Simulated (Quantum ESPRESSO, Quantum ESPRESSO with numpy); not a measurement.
## Na3TeCl (invented, antiperovskite type): Seebeck coefficient, 900 K against p-type doping, fitted and tested on a withheld row

System: Na3TeCl (invented, antiperovskite type), 1 Cl, 1 Te and 3 Na in the cell, space group Pm-3m. Cell as run: a = 5.753, b = 5.753, c = 5.753 Å, angles 90.0, 90.0, 90.0°, 5 atoms. From the study “Band extrema and thermoelectric coefficients of Na3TeCl (invented, antiperovskite type)”.

Method: DFT PBEsol, scalar-relativistic, plane waves, GBRV ultrasoft pseudopotentials (Quantum ESPRESSO 7.5). Settings shared by all rows: cutoff 45 Ry. The valence top is 3-fold degenerate, so holes have several branches whose masses depend on direction. Spin–orbit coupling, left out here, would split a branch off, which lowers the hole density of states and the p-type Seebeck coefficient. Semilocal functionals usually give gaps that are too small, and light masses that are too light along with them. Spin–orbit coupling is left out, which can shift and split bands of the heavier elements. The structure was built on a prototype and is not known to exist; its stability against other structures was not tested.

Mean of the diagonal.

Results; the value marked ? is withheld:

```tsv
p-type doping (cm⁻³)	Seebeck coefficient, 900 K (μV/K)
1.000e17	?
1.000e18	894.7
3.000e18	800.1
1.000e19	696.3
3.000e19	601.7
1.000e20	497.9
3.000e20	403.4
1.000e21	299.8
```

Q: What Seebeck coefficient, 900 K should the row at p-type doping = 1.000e17 cm⁻³ hold? Fit a suitable law to the other rows.

**Law.** For a non-degenerate semiconductor the Seebeck coefficient moves by (k/e) ln 10 = 198 μV/K for each decade of carriers, a straight line in log10 n. Only rows with |S| over 200 μV/K (a picked bound, near the onset of degeneracy) and past any maximum of |S| are used. In symbols, S = c0 + c1 log10 n, with Seebeck coefficient, 900 K in μV/K.

**Fit.** Least squares on 7 rows: the means are 19.4901 for log10 n and 599.129 for the value; the sums about the means are Sxx = 7.00091 and Sxy = -1388.43. So c1 = Sxy/Sxx = -198.321 and c0 = 599.129 − c1 × 19.4901 = 4464.44.

```tsv
p-type doping (cm⁻³)	log10 n	computed	fit	computed − fit
1.000e18	18	894.7	894.66	0.04
3.000e18	18.477	800.1	800.06	0.04
1.000e19	19	696.3	696.34	-0.04
3.000e19	19.477	601.7	601.74	-0.04
1.000e20	20	497.9	498.02	-0.12
3.000e20	20.477	403.4	403.42	-0.02
1.000e21	21	299.8	299.70	0.10
```

The slope is -198 μV/K a decade, 100 % of the non-degenerate 198.

**Prediction.** At p-type doping = 1.000e17 cm⁻³, log10 n = 17, so the law predicts 1092.98 μV/K. The computed value is 1093.2 μV/K, 0.22 above the prediction (under 0.1 % of it). The row lies beyond the fitted rows, so this is an extrapolation. The miss is 3.2 times the rms residual of the fit, 0.07.

Wall times in the study that this comes from, which may hold more runs than are used here (Quantum ESPRESSO's pw.x, PBEsol, Na3TeCl, 5 atoms, cutoff 45 Ry), all on 4 MPI ranks of Intel Xeon Platinum 8488C (Sapphire Rapids), shared host:

| run | k-mesh | dense mesh | runs | wall time |
| --- | --- | --- | --- | --- |
| SCF | 4×4×4 | – | 2 | 16 to 18 s each |
| cell relaxation | 4×4×4 | – | 1 | 3.3 min |
| states at fixed density | 10×10×10 | 10×10×10 | 1 | 30 s |
| bands at fixed density | – | – | 2 | 27 s to 1.8 min each |

Each time is that of one step. Some steps read the files of earlier runs, which need not all be listed here.

[Launcher and loader lines and one remark on files are left out of these logs.]

[Logs are printed without paths, hosts, clocks, repeated set-up lines and the standing remarks that a program may print on its own settings, such as how far it seeks lower states.]

[Hosts, paths, dates, database ids (printed as entryN), source tags and the programs' standing remarks are cut or masked in the printed files.]
